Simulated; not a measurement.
# Structural relaxation of random alloy of the zinc-blende GaP-GaAs line, x = 0.75 (64 atoms), part 2 of 3

Aim: bring random alloy of the zinc-blende GaP-GaAs line, x = 0.75 (64 atoms) to a nearby minimum of the energy and see what moves.

Kohn-Sham DFT, PBE, PAW (set soft_2), plane waves.

The cell: 32 Ga, 24 As and 8 P. The host structure and its lattice constant were typed by rule, without a check against the phase diagram. Only the Γ point is sampled in the main run, in a cell whose shortest periodic width is 11 Å.

So far. Step 3 (Cell and atoms relaxed): The relaxation changed the energy by -12.9 meV/atom, and atoms moved by 0.058 Å r.m.s., 0.14 Å at most.

### Step 5. Single point at the relaxed geometry

The electronic structure is read at the final geometry, in a run of its own.

File input.yaml:

```yaml
crystal:
  lattice:
    - [11.37643, -0.00057, -7.0e-05]
    - [-0.00057, 11.37515, 8.0e-05]
    - [-7.0e-05, 8.0e-05, 11.37525]
  atoms:
    - { symbol: Ga, position: [2.0e-05, 0.99924, 0.99903] }
    - { symbol: As, position: [0.12518, 0.12368, 0.1263] }
    - { symbol: Ga, position: [0.99898, 0.25019, 0.25093] }
    - { symbol: As, position: [0.12305, 0.37683, 0.37753] }
    [... 54 atom lines left out ...]
    - { symbol: Ga, position: [0.49379, 0.74946, 0.74918] }
    - { symbol: As, position: [0.62314, 0.87457, 0.87297] }
    - { symbol: Ga, position: [0.74956, 0.49373, 0.74989] }
    - { symbol: As, position: [0.87499, 0.6229, 0.87288] }
    - { symbol: Ga, position: [0.75304, 0.74609, 0.49813] }
    - { symbol: As, position: [0.87589, 0.87376, 0.6236] }
kpoints:
  mp_grid: { grid: [1, 1, 1] }
hamiltonian:
  xc: pbe
scf:
  occupations: { method: fermi_dirac, width: 0.025 }
output:
  forces: true
  stress: true
  populations: true
  dos:
    method: { smearing: { sigma: 0.08 } }
    de: 0.05
    projected: { site_lists: { As: [As], Ga: [Ga], P: [P] } }
  eigenvalues: true
  write_density: true
  write_potential: true
  volumetric_format: npy
```

Command:

```bash
$ dft run input.yaml --threads 4 --pin off --max-ram 8192MiB --backend cpu --events-out ev --progress --plain --runs-dir out
```

Numbers of over 12 decimals in the logs are rounded to 6 here.

Log:

```text
[...]
Crystal: 64 atoms, lattice volume = 1472.055 Å³
Basis set: ecut = 420 eV, 28671 PW (Γ), exchange–correlation on 160×160×160 points (8 copies of the dense FFT grid, shifted against one another)
Bands: 490, of which v1, the nominal top of the filled ones, is band 408 counted from 1 (407 counted from 0)
Symmetry: 1 space group operations
[...]
k-points: 1
[...]
SCF iter   1: F=—  HF=-243666.916746 eV  |F-HF|=—  |Δ(HF+E_count)|=         —  Δρ=1.92e-3  dr2=3.39e-2  ethr=1.77e-3  ⟨swp⟩=6.0  Hψ=1643  notcnv=0  defer=64
[...]
SCF iter   9: F=-243666.874961 eV  HF=-243666.874961 eV  |F-HF|=6.61e-9  |Δ(HF+E_count)|=   4.02e-9  Δρ=8.02e-7  dr2=1.05e-8  ethr=1.23e-11  ⟨swp⟩=18.0  Hψ=4319  notcnv=0
SCF 1 converged in 9 iterations: F = -243666.874961 eV  dr2 = 1.05e-8
[...]
SCF converged after 9 iterations
Free energy (F): -243666.874961 eV
[...]
Internal energy: -243666.874746 eV  (E = F + TS)
E sigma→0 (E₀):  -243666.874854 eV
Entropy (-TS):   -0.000215 eV (-0.003 meV/atom)
Fermi energy:    7.657076 eV
[...]
--- Forces (eV/Å), atoms counted from 1 ---
  atom   1  Ga     0.00011866    -0.00009440     0.00045517
  atom   2  As    -0.00137115     0.00105839     0.00101364
  atom   3  Ga    -0.00035894    -0.00035542     0.00010499
  atom   4  As     0.00000557     0.00046019     0.00070180
  atom   5  Ga    -0.00064461    -0.00134850     0.00038654
  atom   6  As     0.00167051    -0.00076998     0.00001782
  atom   7  Ga     0.00045882     0.00002391    -0.00062342
  atom   8  As    -0.00046111    -0.00051081     0.00152851
  atom   9  Ga    -0.00029803    -0.00003046    -0.00153284
  atom  10  As    -0.00065591     0.00102875    -0.00029918
  atom  11  Ga     0.00097564    -0.00048837     0.00010134
  atom  12  As    -0.00049937    -0.00083069    -0.00001077
  atom  13  Ga     0.00116725     0.00044411     0.00016895
  atom  14  As    -0.00075482     0.00065191     0.00019774
[...]
atom  63  Ga     0.00093230    -0.00061870    -0.00168629
  atom  64  As    -0.00004886     0.00051072     0.00104701
  max |Σ_I F_I| component: 3.90e-6 eV/Å
--- Stress (GPa, compression-positive) ---
       -0.004086      -0.000480      -0.000198
       -0.000480      -0.001437      -0.000058
       -0.000198      -0.000058      -0.001496
  P = ⅓ Tr σ = -0.0023 GPa (-0.023 kbar)
--- Band table (eV) ---
[...]
--- Löwdin populations: 64 sites ---
  site symbol       q [e]
     0     Ga     12.9137
     1     As     15.0437
     2     Ga     12.9197
[...]
63     As     15.0466
  spilling = 0.001607 (of n_electrons = 816.000000)
```

It took 56 s on 4 threads of Intel Xeon at 2.50GHz (Skylake/Cascade Lake), shared host; peak memory 2.2 GiB; 3.2 min of CPU time.

The run gave:

| Property | Result |
| --- | --- |
| free energy | -243666.8750 eV |
| free energy per atom | -3807.2949 eV/atom |
| SCF cycles | 9 |
| pressure | -0.00234 GPa |
| r.m.s. force component | 0.00067 eV/Å |
| longest force | 0.00225 eV/Å |
| Fermi energy | 7.657 eV |
| gap (highest filled to lowest empty level) | 0.4408 eV |
| spilling of the projection | 0.001607 |

Löwdin charges by element (they lack the spilled electrons, 0.020 e an atom on average):

```
element  coordination  atoms  mean charge (e)  spread    least     most
     As           all     24          -0.0452   0.001  -0.0479  -0.0433
     Ga           all     32           0.0828  0.0045   0.0733   0.0923
      P           all      8          -0.0317  0.0015  -0.0341  -0.0297
```

Density of states as counts of states in windows of 1 eV (from the Fermi level), total and the larger projections:

```
from (eV)  to (eV)  total  As p  Ga p  Ga s   P p
      -10       -9    1.6   0.0   0.4   0.0   0.0
       -9       -8    0.0   0.0   0.0   0.0   0.0
       -8       -7    0.2   0.1   0.0   0.1   0.0
       -7       -6   25.8   8.0   1.5  12.7   3.1
       -6       -5   24.0   7.2   2.2   9.0   2.6
       -5       -4   12.0   3.4   0.4   4.0   1.7
       -4       -3   48.0  20.7  17.7   1.2   7.5
       -3       -2   13.8   6.3   4.6   0.0   2.8
       -2       -1   62.2  34.5  17.0   0.0  10.1
       -1        0    6.0   4.2   0.7   0.0   1.0
        0        1   10.0   0.6   1.9   4.1   0.3
        1        2   24.0   4.0   9.0   5.2   1.4
        2        3   31.1   6.0  10.2   6.3   2.1
        3        4   12.0   1.7   6.5   1.0   0.7
        4        5   40.1  10.0  15.5   4.2   3.6
```

Between -26 and -10 eV lie 382 more states.

The stored curve holds about 576 of the 816 electrons; the rest, give or take the few that broadening carries across the Fermi level, lie in deeper levels below its range.

The levels nearest the highest filled one (over half full), pooled over k-points and spins:

```csv
level less the highest filled one (eV),occupation
-1.03,2
-0.988,2
-0.986,2
-0.0214,2
-0.0093,2
0,2
0.441,0
0.963,0
0.975,0
0.978,0
0.985,0
1.52,0
```

Valence density in the ac plane at fractional y = 0.123, with atoms of As and P within 0.2 Å of it. It is the smooth field of the valence electrons, not physical close to the nuclei.

Ten steps, logarithmic in the rise over the least value, from '_' (0 e/Å³) to '@' (24 e/Å³), each cell a mean:
```
__________________......::......__________________......::......
__________________..--++++==::..________________....--++++==::..
________________..::++%%@@##--..________________..::++@@@@##--..
________________..::==%%@@##--..________________..::==%%%%**--..
__________________..::--==--::..________________....::--==--....
____________________..........____________________............__
__......::......__________________..............________________
....--++++==::..__________________..::::::::::..________________
..::++%%@@##--..________________..::::....::::..________________
..::==%%%%**--..________________..::::::..::::..________________
__..::--==--::..__________________..::::::::....________________
____..........______________________........____________________
__________________....::::......__________________....::::......
________________....--++**==::..________________....--++**==::..
________________..::++@@@@##--..________________..::++@@@@##--..
________________..::==##%%**--..________________..::==##%%**--..
__________________..::----::....__________________..::----::....
____________________..........______________________..........__
__......::....____________________......::......________________
....--++**==::..________________....--++**==::..________________
..::++%%@@##--..________________..::++@@@@##--..________________
..::==##%%**--..________________..::==%%%%**--..________________
__..::----::....________________....::------....________________
____..........____________________............__________________
```
Columns run along a (11.4 Å), rows up along c (11.4 Å). Atoms in or near the plane, at fractional coordinates: As at (0.13, 0.13), As at (0.38, 0.38), As at (0.12, 0.62), As at (0.38, 0.87), As at (0.63, 0.12), As at (0.88, 0.38), P at (0.63, 0.63), As at (0.87, 0.87).

Electrostatic potential energy in the ac plane at fractional y = 0.123, with atoms of As and P within 0.2 Å of it. With pseudopotentials it is smooth inside the atoms' cores, unlike the true potential.

Ten even steps from '_' (-11 eV) to '@' (13 eV), each cell a mean:
```
%%%%%%%%%%%%%%%%%%####++++**####%%%%%%%%%%%%%%%%%%####++++**##%%
%%%%%%%%%%%%%%%%%%**::::--..--##%%%%%%%%%%%%%%%%%%**::::--..==##
%%%%%%%%@@%%%%%%##==::%%@@##..++%%%%%%%%%%%%%%%%##--::@@@@**..**
%%%%%%@@@@%%%%%%%%==..##%%++..**%%%%%%%%%%%%%%%%##==..##%%==..**
%%%%%%%%%%%%%%%%%%##==::..::++##%%%%%%%%%%%%%%%%%%**--....::++##
%%%%%%%%%%%%%%%%%%%%########%%%%%%%%%%%%%%%%%%%%############%%%%
%%####++++**##%%%%%%%%%%%%%%%%%%%%####**++**####%%%%%%%%%%%%%%%%
%%**::::--..--##%%%%%%%%%%%%%%%%%%**::______==##%%%%%%%%%%%%%%%%
##--::@@@@**..**%%%%%%%%%%%%%%%%##++________..**%%%%%%%%%%%%%%%%
##==..##%%==..**%%%%%%%%%%%%%%%%%%++________::##%%%%%%%%%%%%%%%%
%%##==....::++##%%%%%%%%%%%%%%%%%%##++::::--**##%%%%%%%%%%%%%%%%
%%%%########%%%%%%%%%%%%%%%%%%%%%%%%%%######%%%%%%%%%%%%%%%%%%%%
%%%%%%%%%%%%%%%%%%##**++==++####%%%%%%%%%%%%%%%%%%##**++==++##%%
%%%%%%%%%%%%%%%%%%++..::--..--##%%%%%%%%%%%%%%%%%%++..::--..--##
%%%%%%%%%%%%%%%%##--::@@@@##..**%%%%%%%%@@%%%%%%##--::@@@@##..**
%%%%%%%%%%%%%%%%##==..**%%==..**%%%%%%%%%%%%%%%%##==..**%%==..**
%%%%%%%%%%%%%%%%%%##==::..::**##%%%%%%%%%%%%%%%%%%##==::..::++##
%%%%%%%%%%%%%%%%%%%%%%######%%%%%%%%%%%%%%%%%%%%%%%%########%%%%
%%##**++==**##%%%%%%%%%%%%%%%%%%%%####++++**####%%%%%%%%%%%%%%%%
%%++::::--..--##%%%%%%%%%%%%%%%%%%**::::--..--##%%%%%%%%%%%%%%%%
##--::@@@@**..**%%%%%%@@@@%%%%%%##==::@@@@**..**%%%%%%@@@@%%%%%%
##==..**%%==..**%%%%%%%%%%%%%%%%##==..##%%==..**%%%%%%@@@@%%%%%%
%%##==::..::++##%%%%%%%%%%%%%%%%%%##==::..::++##%%%%%%%%%%%%%%%%
%%%%########%%%%%%%%%%%%%%%%%%%%%%%%########%%%%%%%%%%%%%%%%%%%%
```
Columns run along a (11.4 Å; values clipped at the 3rd and 97th percentile), rows up along c (11.4 Å). Atoms in or near the plane, at fractional coordinates: As at (0.13, 0.13), As at (0.38, 0.38), As at (0.12, 0.62), As at (0.38, 0.87), As at (0.63, 0.12), As at (0.88, 0.38), P at (0.63, 0.63), As at (0.87, 0.87).

Mean Löwdin charges: As -0.05, Ga +0.08, P -0.03 e. Charges this small depend on the projection, at times even in sign. The largest share in the top eV of filled states is As p (70 % of the projected weight), and in the lowest eV of empty states Ga s (41 % of the projected weight).

Local excerpt of 10 atoms (numbers count through the whole input) about P26, one of the 8 P atoms; x, y, z are measured from there.

```
atom      x      y      z  distance (Å)  bonds  Löwdin charge (e)
 P26   0.00   0.00   0.00          0.00      4              -0.03
Ga27  -1.39   1.37   1.39          2.40      4               0.08
Ga29   1.42  -1.36   1.42          2.42      4               0.09
Ga31   1.38   1.44  -1.37          2.43      4               0.09
Ga25  -1.46  -1.40  -1.36          2.43      4               0.09
 P20   0.00   2.81  -2.80          3.97      4              -0.03
 P54  -2.82  -0.01  -2.80          3.98      4              -0.03
As22   2.82   0.01  -2.81          3.98      4              -0.05
 As4  -0.02  -2.83  -2.81          3.99      4              -0.05
As28   0.02   2.81   2.83          3.99      4              -0.05
```

The column of bonds counts only the pairs Ga-As within 2.88 Å, Ga-P within 2.83 Å; other neighbours, such as metal atoms beside each other in a compound, aren't counted, and periodic images can show an atom twice.

### Step 6. K-mesh 2×2×2

A denser mesh tests the sampling of the Brillouin zone.

Edit input.yaml of step 5 so:

```diff
@@ -8,3 +8,3 @@
 kpoints:
-  mp_grid: { grid: [1, 1, 1] }
+  mp_grid: { grid: [2, 2, 2] }
 hamiltonian:
@@ -22,4 +22 @@
   eigenvalues: true
-  write_density: true
-  write_potential: true
-  volumetric_format: npy
```

Log:

```text
[...]
Crystal: 64 atoms, lattice volume = 1472.055 Å³
Basis set: ecut = 420 eV, 28671 PW (Γ), exchange–correlation on 160×160×160 points (8 copies of the dense FFT grid, shifted against one another)
Bands: 490, of which v1, the nominal top of the filled ones, is band 408 counted from 1 (407 counted from 0)
Symmetry: 1 space group operations
[...]
k-points: 8
[...]
SCF iter   1: F=—  HF=-243672.644047 eV  |F-HF|=—  |Δ(HF+E_count)|=         —  Δρ=1.64e-3  dr2=7.12e-2  ethr=1.77e-3  ⟨swp⟩=6.4  Hψ=14686  notcnv=0  defer=147
[...]
SCF iter   7: F=—  HF=-243672.592138 eV  |F-HF|=—  |Δ(HF+E_count)|=   2.43e-6  Δρ=5.64e-6  dr2=7.09e-7  ethr=1.01e-9  ⟨swp⟩=3.0  Hψ=6856  notcnv=0  defer=575
SCF iter   8: F=-243672.592139 eV  HF=-243672.592139 eV  |F-HF|=8.47e-9  |Δ(HF+E_count)|=   1.11e-6  Δρ=1.56e-6  dr2=3.85e-8  ethr=1.23e-11  ⟨swp⟩=11.2  Hψ=21659  notcnv=0
SCF 1 converged in 8 iterations: F = -243672.592139 eV  dr2 = 3.85e-8
[...]
SCF converged after 8 iterations
Free energy (F): -243672.592139 eV
[...]
Internal energy: -243672.592119 eV  (E = F + TS)
E sigma→0 (E₀):  -243672.592129 eV
Entropy (-TS):   -0.000021 eV (-0.000 meV/atom)
Fermi energy:    7.614323 eV
[...]
Σ components = -243672.592139   (vs F -243672.592139, Δ=0.00e0)
--- Forces (eV/Å), atoms counted from 1 ---
  atom   1  Ga    -0.00139133    -0.00060493    -0.00686671
  atom   2  As     0.00211385     0.00909441     0.00418638
  atom   3  Ga    -0.00169177     0.00048891    -0.00185213
  atom   4  As     0.00897412    -0.00898015    -0.01079131
[...]
atom  64  As    -0.00083885     0.00946854     0.00809232
  max |Σ_I F_I| component: 7.32e-6 eV/Å
--- Stress (GPa, compression-positive) ---
       -0.172684       0.000073      -0.001187
        0.000073      -0.167810       0.000877
       -0.001187       0.000877      -0.163027
  P = ⅓ Tr σ = -0.1678 GPa (-1.678 kbar)
--- Band table (eV; the first three rows and the last of 8) ---
[...]
--- Löwdin populations: 64 sites ---
  site symbol       q [e]
     0     Ga     12.9377
     1     As     15.0171
     2     Ga     12.9442
[...]
63     As     15.0207
  spilling = 0.001663 (of n_electrons = 816.000000)
```

Wall time 8.4 min (4 threads); peak memory 6.4 GiB; 27 min of CPU time.

The program notes that it cut back its work space to fit the memory limit.

Geometry and reference: those of the single point at the relaxed geometry.

Forces differ from those of the single point at the relaxed geometry by 10 meV/Å r.m.s.; the energy by -89 meV/atom, the pressure by -0.17 GPa and the gap by +0.015 eV. It took 8.4 min and 8 cycles; the reference's time can't be set against it, since the two runs asked for unlike analyses.

[end of part 2 of 3]

[Logs are printed without paths, hosts, clocks, repeated set-up lines and the standing remarks that a program may print on its own settings, such as how far it seeks lower states.]

[Hosts, paths, dates, database ids (printed as entryN), source tags and the programs' standing remarks are cut or masked in the printed files.]
